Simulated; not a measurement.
# CoSi2/ZnS/CoSi2: the effect of an inserted layer, part 3 of 6

Aim: how does a layer inserted at one face change the conductance of CoSi2/ZnS/CoSi2? Both electrodes are CoSi2 fluorite(111); the barrier is ZnS wurtzite(0001) (whole bilayers). In the first transport cell, after relaxation, the nearest pair of electrode and barrier is Si–S at 2.33 Å, along the normal, at the lower face and Si–Zn at 2.50 Å, along the normal, at the upper one. Added layers are forced onto the same net, whatever their own spacing. All share a net of side 3.79 Å, which strains the lower electrode by +0.0 % and the barrier by -1.6 %, against typed lattice constants near PBE's. The first steps treat the bulk electrodes alone.

PBE DFT, plane waves, PAW files (the session's first sound run).

So far. Step 3 (Relaxation, 12 atoms): The largest force component on a free atom ends at 0.033 eV/Å. The work functions of the outer faces are 5.44 and 4.88 eV.

**4. T(E) of the junction, inserted clean, atomic planes in the barrier 4**

This step: PBE DFT, plane waves, PAW files; ballistic transmission by layer matching between semi-infinite leads.

System of this step: CoSi2/ZnS/CoSi2. The cell holds 56 atoms: 18 Co, 34 Si, 2 S and 2 Zn. Cell: a = 3.790 Å, b = 3.790 Å, c = 73.816 Å, α = 90.0°, β = 90.0°, γ = 120.0°. Regions: left electrode, 26 atoms (9 Co and 17 Si); barrier, 4 atoms (2 S and 2 Zn); right electrode, 26 atoms (17 Si and 9 Co). Vacuum lies along c.

The relaxed core is set between ideal electrode layers (this cell holds 4 atomic planes between the electrodes; where that differs from the relaxed slab, whole periods were copied in or cut out without a new relaxation), which the solver continues as semi-infinite leads. A wide energy window on a coarse mesh (12×12) shows where the Fermi level lies against the barrier's bands; the projected density of states shows how far the metals' states reach in.

input.yaml

```yaml
crystal:
  lattice:
    - [3.79, 0.0, 0.0]
    - [-1.895, 3.2822362803, 0.0]
    - [0.0, 0.0, 73.8164343054]
  atoms:
    - { symbol: Co, position: [0.66666667, 0.33333333, 0.0948298311] }
    - { symbol: Si, position: [0.0, 0.0, 0.105274964] }
    - { symbol: Si, position: [0.66666667, 0.33333333, 0.1262674872] }
    - { symbol: Co, position: [0.0, 0.0, 0.1367126201] }
    - { symbol: Si, position: [0.33333333, 0.66666667, 0.147157753] }
    - { symbol: Si, position: [0.0, 0.0, 0.1681502762] }
    - { symbol: Co, position: [0.33333333, 0.66666667, 0.1785954091] }
    - { symbol: Si, position: [0.66666667, 0.33333333, 0.189040542] }
    - { symbol: Si, position: [0.33333333, 0.66666667, 0.2100330653] }
    - { symbol: Co, position: [0.66666667, 0.33333333, 0.2204781981] }
    - { symbol: Si, position: [0.0, 0.0, 0.230923331] }
    - { symbol: Si, position: [0.66666667, 0.33333333, 0.2519158543] }
    - { symbol: Co, position: [0.0, 0.0, 0.2623609871] }
    - { symbol: Si, position: [0.33333333, 0.66666667, 0.27280612] }
    - { symbol: Si, position: [0.0, 0.0, 0.2937986433] }
    - { symbol: Co, position: [0.33333333, 0.66666667, 0.3042437761] }
    - { symbol: Si, position: [0.66666667, 0.33333333, 0.314688909] }
    - { symbol: Si, position: [0.33333333, 0.66666667, 0.3356814323] }
    - { symbol: Co, position: [0.66666667, 0.33333333, 0.3461265652] }
    - { symbol: Si, position: [0.0, 0.0, 0.356571698] }
    - { symbol: Si, position: [0.66666667, 0.33333333, 0.3775642213] }
    - { symbol: Co, position: [0.0, 0.0, 0.3880093542] }
    - { symbol: Si, position: [0.33333333, 0.66666667, 0.398454487] }
    - { symbol: Si, position: [0.0, 0.0, 0.4194470103] }
    - { symbol: Co, position: [0.33333333, 0.66666667, 0.4298921432] }
    - { symbol: Si, position: [0.66666667, 0.33333333, 0.4416909178] }
    - { symbol: S, position: [0.66666667, 0.33333333, 0.4732050806] }
    - { symbol: Zn, position: [0.0, 0.0, 0.4845561552] }
    - { symbol: S, position: [0.0, 0.0, 0.5162746882] }
    - { symbol: Zn, position: [0.66666667, 0.33333333, 0.5280644359] }
    - { symbol: Si, position: [0.66666667, 0.33333333, 0.5619030953] }
    - { symbol: Co, position: [0.0, 0.0, 0.5701078568] }
    - { symbol: Si, position: [0.33333333, 0.66666667, 0.5805529897] }
    - { symbol: Si, position: [0.0, 0.0, 0.601545513] }
    - { symbol: Co, position: [0.33333333, 0.66666667, 0.6119906458] }
    - { symbol: Si, position: [0.66666667, 0.33333333, 0.6224357787] }
    - { symbol: Si, position: [0.33333333, 0.66666667, 0.643428302] }
    - { symbol: Co, position: [0.66666667, 0.33333333, 0.6538734348] }
    - { symbol: Si, position: [0.0, 0.0, 0.6643185677] }
    - { symbol: Si, position: [0.66666667, 0.33333333, 0.685311091] }
    - { symbol: Co, position: [0.0, 0.0, 0.6957562239] }
    - { symbol: Si, position: [0.33333333, 0.66666667, 0.7062013567] }
    - { symbol: Si, position: [0.0, 0.0, 0.72719388] }
    - { symbol: Co, position: [0.33333333, 0.66666667, 0.7376390129] }
    - { symbol: Si, position: [0.66666667, 0.33333333, 0.7480841457] }
    - { symbol: Si, position: [0.33333333, 0.66666667, 0.769076669] }
    - { symbol: Co, position: [0.66666667, 0.33333333, 0.7795218019] }
    - { symbol: Si, position: [0.0, 0.0, 0.7899669347] }
    - { symbol: Si, position: [0.66666667, 0.33333333, 0.810959458] }
    - { symbol: Co, position: [0.0, 0.0, 0.8214045909] }
    - { symbol: Si, position: [0.33333333, 0.66666667, 0.8318497238] }
    - { symbol: Si, position: [0.0, 0.0, 0.852842247] }
    - { symbol: Co, position: [0.33333333, 0.66666667, 0.8632873799] }
    - { symbol: Si, position: [0.66666667, 0.33333333, 0.8737325128] }
    - { symbol: Si, position: [0.33333333, 0.66666667, 0.894725036] }
    - { symbol: Co, position: [0.66666667, 0.33333333, 0.9051701689] }
kpoints:
  mp_grid: { grid: [8, 8, 1] }
scf:
  occupations: { method: fermi_dirac, width: 0.1 }
  max_iter: 150
hamiltonian:
  xc: pbe
output:
  transmission:
    kmesh: [12, 12]
    e_range: [-2, 3]
    de: 0.1
    leads: [[11, 14], [42, 45]]
  dos: { projected: true, e_range: [-6, 5], de: 0.05 }
  write_potential: true
  write_density: true
  volumetric_format: npy
```

Command:

```
> dft run input.yaml --threads 8 --pin off --max-ram 24576MiB --backend cpu --events-out ev --progress --plain --runs-dir out
```

Numbers of over 12 decimals in the logs are rounded to 6 here.

What it wrote:

```text
[...]
Crystal: 56 atoms, lattice volume = 918.252 Å³
Basis set: ecut = 420 eV, 17983 PW (Γ)
Bands: 295, of which v1, the nominal top of the filled ones, is band 239 counted from 1 (238 counted from 0)
Symmetry: 6 space group operations
[...]
k-points: 10 of 64 (time reversal used)
[...]
SCF iter   1: F=—  HF=-122352.741125 eV  |F-HF|=—  |Δ(HF+E_count)|=         —  Δρ=1.58e-2  dr2=1.84e2  ethr=1.77e-3  ⟨swp⟩=7.9  Hψ=14178  notcnv=0  defer=133
[...]
SCF iter  13: F=-122352.388464 eV  HF=-122352.388464 eV  |F-HF|=6.37e-8  |Δ(HF+E_count)|=   7.89e-9  Δρ=2.50e-6  dr2=7.92e-8  ethr=2.09e-11  ⟨swp⟩=15.7  Hψ=13775  notcnv=0
SCF 1 converged in 13 iterations: F = -122352.388464 eV  dr2 = 7.92e-8
[...]
transmission: 140 of 1330 steps passed
transmission: 270 of 1330 steps passed
[...]
transmission: 1330 of 1330 steps passed
WARN: The output density's exchange-correlation potential varies sharply where the density is thin. Do not read a vacuum level from v_tot or v_xc, or from such a field of the output density. On a cell that repeats whose density bears no net charge and no dipole along the vacuum's axis use v_es (v_loc + v_h of the components); under efield.dipole_correction with no amplitude use v_es + v_field, which holds any externa [...]
SCF converged after 13 iterations
Free energy (F): -122352.388464 eV
[...]
Internal energy: -122351.600983 eV  (E = F + TS)
E sigma→0 (E₀):  -122351.994723 eV
Entropy (-TS):   -0.787481 eV (-14.062 meV/atom)
Fermi energy:    9.184449 eV
[...]
--- Band table (eV; the first three rows and the last of 10) ---
  k-point 0: bands = [... 235 lower, 10.7288, 10.7288, 10.9916, 11.0726, 11.1369, 11.1864, 11.1864, 11.1883, ... 52 higher]
  k-point 1: bands = [... 235 lower, 10.2320, 10.4147, 10.4555, 10.4778, 10.6404, 10.6602, 10.7141, 10.7698, ... 52 higher]
  k-point 2: bands = [... 235 lower, 9.4099, 9.5095, 9.6908, 9.7124, 9.7797, 9.9605, 10.0571, 10.0705, ... 52 higher]
  k-point 9: bands = [... 235 lower, 8.5883, 8.6130, 8.6333, 8.6533, 8.6667, 8.6703, 8.7001, 8.7041, ... 52 higher]
--- Transmission ---
  basis      : 109 plane waves across, 70 finite elements along
  points     : 19, standing for a mesh of 12 x 12
  energies   : 51 from -2.000000 to 3.000000 eV about the Fermi level, 0.100000 eV apart; the leads are filled to 0.000000 eV, and channels, transmission and decay are at 0.000000 eV
  crystal 0  : Si2Co1, at the sites [11, 14], period 3.0916 Å, over 25.76 Å; its Hamiltonian steps by up to 8.0 meV
    offset         : up to 0.0000 Å between an atom of the period and one for which it stands
    channels       : 1.270833e0 a spin
    conductance    : none, the energies end too early or step too widely for 300 K: set another output.transmission.e_range or a lower de, or, where they end at an eighth of basis.ecutwfc, a higher one
    slowest decay  : 0.1535 /Å at (0.4167, 0.0833)
[...]
channels       : 1.270833e0 a spin
[...]
slowest decay  : 0.1536 /Å at (0.4167, 0.0833)
  junction   : crystal 0 to crystal 1, 20.91 to 52.90 Å
    transmission   : 4.500408e-2 a spin
[...]
```

It took 3.6 min on 8 threads of Intel Xeon Platinum 8259CL at 2.50GHz (Skylake/Cascade Lake), shared host; peak memory 9.9 GiB.

In the SCF lines HF is the Harris–Foulkes energy and dr2 the Hartree energy of the density residual, in eV; the loop may stop once dr2 is under the threshold and the program's other checks hold. Hψ counts applications of the Hamiltonian.

Numbers from this step:

```
free energy                                         : -122352.3885 eV
Fermi energy                                        : 9.184 eV
level to which the leads are filled                 : 0 eV from the Fermi level
transmission at the Fermi level (a spin, zone mean) : 0.04500
channels of the lower lead                          : 1.271
channels of the upper lead                          : 1.271
potential step in the lower lead                    : 8 meV
potential step in the upper lead                    : 5 meV
```

One spin. The transmission, zone mean by energy, zero at the Fermi level:

energy (eV), transmission, zone mean and a bar:
```
    -2.00      0.071 ####
    -1.90      0.149 ##########
    -1.80      0.077 #####
    -1.70      0.101 #######
    -1.50      0.159 ###########
    -1.30      0.043 ##
    -1.10      0.142 ##########
    -1.00      0.094 ######
    -0.80      0.094 ######
    -0.60      0.101 #######
    -0.50      0.117 ########
    -0.40      0.071 ####
    -0.30      0.072 ####
    -0.10      0.031 #
     0.00      0.045 ##
     0.10      0.024 #
     0.20      0.023 #
     0.40      0.019 #
     0.60      0.021 #
     0.80      0.011 
     0.90      0.012 
     1.10      0.012 
     1.30      0.025 #
     1.40      0.024 #
     1.60      0.040 ##
     1.80      0.052 ###
     2.00      0.069 ####
     2.10      0.127 #########
     2.30      0.301 #####################
     2.40      0.419 ##############################
     2.50      0.342 ########################
     2.70      0.282 ####################
     2.80      0.308 ######################
     3.00      0.204 ##############
```

One spin. Open channels, zone mean against energy, zero at the Fermi level:

```csv
energy (eV),lower lead,upper lead
-2.00,1.49,1.49
-1.80,2.04,2.04
-1.50,1.28,1.28
-1.30,1.51,1.51
-1.00,1.63,1.63
-0.80,1.67,1.67
-0.60,1.88,1.88
-0.30,1.65,1.65
-0.10,1.35,1.35
0.00,1.27,1.27
0.10,1.23,1.23
0.40,1.02,1.02
0.60,0.896,0.896
0.90,0.597,0.597
1.10,0.556,0.556
1.30,0.639,0.639
1.60,0.597,0.618
1.80,0.882,0.882
2.00,1.30,1.30
2.30,1.84,1.84
2.50,1.80,1.80
2.80,1.23,1.23
3.00,0.875,0.833
```

Transmission over k1 and k2. At 0.0000 eV from the Fermi level.

Ten even steps from '0' (0.000) to '9' (0.486):
```
000000000000
000090000000
000000000000
009011109000
000011110000
000011211000
000001111000
000090111090
000000000000
000000009000
000000000000
000000000000
```
Columns: k1 (b1) from -0.5 to 0.417; rows upwards: k2 (b2) from -0.5 to 0.417.

Open channels of the lower lead over k1 and k2. At 0.0000 eV from the Fermi level.

Ten even steps from '_' (0.00) to '@' (3.00):
```
__------------__________
----****--****----______
----************----____
------**@@@@@@**------__
__--****@@@@@@@@****--__
__--****@@@@@@@@@@****--
____--****@@@@@@@@****--
--__------**@@@@@@**----
--____----************--
--______----****--****--
____________------------
____------______------__
```
Columns: k1 (b1) from -0.5 to 0.417; rows upwards: k2 (b2) from -0.5 to 0.417.

Projected DOS an atom over height of the atomic layer and energy from the Fermi level. Layers: Co Si Si Co Si Si Co Si Si Co Si Si Co Si Si Co Si Si Co Si Si Co Si Si Co Si S Zn S Zn Si Co Si Si Co Si Si Co Si Si Co Si Si Co Si Si Co Si Si Co Si Si Co Si Si Co; projections on atoms miss part of the total, and the computed bands can run out at the top of the range; a column is the mean of 4 neighbouring layers, the last of those left over.

Ten even steps from '0' (0.07 states/eV) to '9' (2.35 states/eV), each cell a mean:
```
00000000000000
11111111111111
01222211222210
11000010000011
11111110111111
21222110222212
11110000001011
10000000000001
10000000000001
10000000000001
31121221112113
72242222234227
83353354235338
75595535559557
32242224224223
31121123112113
32221233122223
33343322334333
12222221222221
01111111111110
00000001100000
00000011000000
```
Columns: height of the atomic layer (Å) from 8.55 to 65.3 (not evenly spaced); rows upwards: energy from the Fermi level (eV) from -6 to 5.

At the Fermi level the transmission is 0.045, as a zone mean for one spin on this coarse mesh. At the Fermi level the layers of this cell's barrier hold from 0.022 to 0.16 states an eV and atom. In the worse lead the potential repeats within 8 meV, which the program lets pass.

**5. Conductance, inserted clean, atomic planes in the barrier 4**

The conductance needs T(E) within ten thermal energies of the Fermi level, on steps under 1.5 kT, and a finer mesh (24×24), since the current can rest on few wavevectors.

Edit input.yaml of step 4 so:

```diff
@@ -71,9 +71,5 @@
   transmission:
-    kmesh: [12, 12]
-    e_range: [-2, 3]
-    de: 0.1
+    kmesh: [24, 24]
+    e_range: [-0.26, 0.27]
+    de: 0.0375
     leads: [[11, 14], [42, 45]]
-  dos: { projected: true, e_range: [-6, 5], de: 0.05 }
-  write_potential: true
-  write_density: true
-  volumetric_format: npy
```

What it wrote:

```text
[...]
Crystal: 56 atoms, lattice volume = 918.252 Å³
Basis set: ecut = 420 eV, 17983 PW (Γ)
Bands: 295, of which v1, the nominal top of the filled ones, is band 239 counted from 1 (238 counted from 0)
Symmetry: 6 space group operations
[...]
k-points: 10 of 64 (time reversal used)
[...]
SCF iter   1: F=—  HF=-122352.741125 eV  |F-HF|=—  |Δ(HF+E_count)|=         —  Δρ=1.58e-2  dr2=1.84e2  ethr=1.77e-3  ⟨swp⟩=7.9  Hψ=14178  notcnv=0  defer=133
[...]
SCF iter  13: F=-122352.388464 eV  HF=-122352.388464 eV  |F-HF|=6.37e-8  |Δ(HF+E_count)|=   7.89e-9  Δρ=2.50e-6  dr2=7.92e-8  ethr=2.09e-11  ⟨swp⟩=15.7  Hψ=13775  notcnv=0
SCF 1 converged in 13 iterations: F = -122352.388464 eV  dr2 = 7.92e-8
[...]
transmission: 340 of 3294 steps passed
transmission: 664 of 3294 steps passed
[...]
transmission: 3294 of 3294 steps passed
SCF converged after 13 iterations
Free energy (F): -122352.388464 eV
[...]
Internal energy: -122351.600983 eV  (E = F + TS)
E sigma→0 (E₀):  -122351.994723 eV
Entropy (-TS):   -0.787481 eV (-14.062 meV/atom)
Fermi energy:    9.184449 eV
[...]
--- Band table (eV; the first three rows and the last of 10) ---
  k-point 0: bands = [... 235 lower, 10.7288, 10.7288, 10.9916, 11.0726, 11.1369, 11.1864, 11.1864, 11.1883, ... 52 higher]
  k-point 1: bands = [... 235 lower, 10.2320, 10.4147, 10.4555, 10.4778, 10.6404, 10.6602, 10.7141, 10.7698, ... 52 higher]
  k-point 2: bands = [... 235 lower, 9.4099, 9.5095, 9.6908, 9.7124, 9.7797, 9.9605, 10.0571, 10.0705, ... 52 higher]
  k-point 9: bands = [... 235 lower, 8.5883, 8.6130, 8.6333, 8.6533, 8.6667, 8.6703, 8.7001, 8.7041, ... 52 higher]
--- Transmission ---
  basis      : 109 plane waves across, 54 finite elements along
  points     : 61, standing for a mesh of 24 x 24
  filling    : by the input's occupations and mesh, since the crystals that have channels conduct as metals do. If one of these is a semiconductor, that mesh has misplaced its level
[...]
filled         : 11.8 meV over the level at which it is neutral
    channels       : 1.307292e0 a spin
    conductance    : 8.0963e14 S/m² at 300 K; may be off by some 0.0 % by where its bands' edges are placed, 3.7 % from the k-mesh, 0.9 % from the distance to neutral
    slowest decay  : 0.0884 /Å at (0.3333, 0.2083)
[...]
filled         : 13.8 meV over the level at which it is neutral
    channels       : 1.286458e0 a spin
[...]
slowest decay  : 0.0174 /Å at (0.2917, 0.2500)
  junction   : crystal 0 to crystal 1, 20.91 to 52.90 Å
    transmission   : 3.354587e-2 a spin
    conductance    : 1.9100e13 S/m² at 300 K (1.8730e13 on every other point, 1.9144e13 on every other energy)
    error estimate : 0.2 % from the energy spacing and 0.0 % from band edges of the leads and from resonances (wavevectors taken as independent; lower de), 10.0 % from the k-mesh, 3.3 % from the steps of its leads' Hamiltonians or their offsets (lay more layers), 1.3 % from the distance to neutral
    resistance     : 5.1122e-2 Ω µm² beyond half of each lead's own
```

Elapsed: 3.7 min, on 8 threads; peak memory 9.4 GiB; 25 min of CPU time.

Numbers from this step:

* transmission at the Fermi level (a spin, zone mean): 0.03355
* channels of the lower lead: 1.307
* channels of the upper lead: 1.286
* ballistic conductance of the lower lead: 8.10e14 S/m²
* ballistic conductance of the upper lead: 8.09e14 S/m²
* junction conductance: 1.91e13 S/m²
* error estimates by source, in the log's order: 0.2, 0, 10, 3.3, 1.3 %
* resistance-area product beyond the leads: 0.05112 Ω um²

One spin. Transmission, zone mean against energy, zero at the Fermi level:

```csv
energy (eV),"transmission, zone mean"
-0.260,0.0452
-0.223,0.0417
-0.185,0.0393
-0.147,0.0372
-0.110,0.0339
-0.072,0.0321
-0.035,0.0309
0.003,0.0335
0.040,0.0291
0.077,0.0269
0.115,0.0259
0.152,0.0252
0.190,0.0241
0.228,0.0242
0.265,0.0236
```

One spin. Open channels, zone mean against energy, zero at the Fermi level:

```csv
energy (eV),lower lead,upper lead
-0.260,1.56,1.54
-0.223,1.54,1.54
-0.185,1.49,1.49
-0.147,1.44,1.44
-0.110,1.40,1.40
-0.072,1.38,1.38
-0.035,1.32,1.32
0.003,1.31,1.29
0.040,1.26,1.26
0.077,1.21,1.21
0.115,1.21,1.21
0.152,1.20,1.20
0.190,1.16,1.16
0.228,1.14,1.14
0.265,1.09,1.09
```

Transmission over k1 and k2. At 0.0025 eV from the Fermi level.

Values, 12 rows by 16 columns, each cell a mean:
```
0.000 0.007 0.030 0.025 0.018 0.020 0.027 0.019 0.007 0.000 0.000 0.000 0.000 0.000 0.000 0.000
0.023 0.029 0.033 0.035 0.042 0.167 0.064 0.037 0.030 0.030 0.019 0.004 0.000 0.000 0.000 0.000
0.021 0.020 0.033 0.025 0.026 0.022 0.023 0.024 0.021 0.040 0.019 0.021 0.006 0.000 0.000 0.000
0.023 0.018 0.095 0.117 0.036 0.079 0.079 0.079 0.068 0.035 0.124 0.077 0.020 0.016 0.000 0.000
0.015 0.026 0.050 0.052 0.036 0.078 0.081 0.086 0.082 0.078 0.038 0.064 0.032 0.031 0.015 0.000
0.000 0.016 0.031 0.022 0.039 0.078 0.083 0.100 0.106 0.089 0.078 0.058 0.022 0.028 0.024 0.003
0.000 0.000 0.031 0.036 0.034 0.041 0.079 0.084 0.098 0.094 0.079 0.079 0.021 0.036 0.038 0.020
0.012 0.000 0.013 0.025 0.032 0.175 0.029 0.068 0.079 0.078 0.078 0.080 0.017 0.196 0.011 0.025
0.013 0.000 0.000 0.007 0.019 0.011 0.063 0.029 0.048 0.047 0.048 0.046 0.025 0.070 0.010 0.020
0.015 0.000 0.000 0.000 0.003 0.020 0.030 0.034 0.022 0.039 0.128 0.135 0.030 0.024 0.037 0.027
0.004 0.000 0.000 0.000 0.000 0.000 0.010 0.015 0.028 0.036 0.014 0.007 0.022 0.033 0.028 0.019
0.000 0.000 0.008 0.011 0.010 0.011 0.004 0.000 0.000 0.010 0.023 0.022 0.021 0.026 0.015 0.000
```
Columns: k1 (b1) from -0.5 to 0.458; rows upwards: k2 (b2) from -0.5 to 0.458.

G = 1.9e13 S/m² (1/G = 0.0524 Ω µm²). The largest error estimate is 10 %, from the mesh across the current. In the worse lead the potential repeats within 8 meV, which the program lets pass. By hand, Landauer's formula with T at one energy: G = (e²/h) ΣT / A = 3.874e-5 S × 0.0671 / 12.44 Å² = 2.1e13 S/m², with T summed over both spins. The printed value averages T over the Fermi window and is 0.91 times this.

(Continued in part 4 of 6.)

[Logs are printed without paths, hosts, clocks, repeated set-up lines and the standing remarks that a program may print on its own settings, such as how far it seeks lower states.]

[Hosts, paths, dates, database ids (printed as entryN), source tags and the programs' standing remarks are cut or masked in the printed files.]
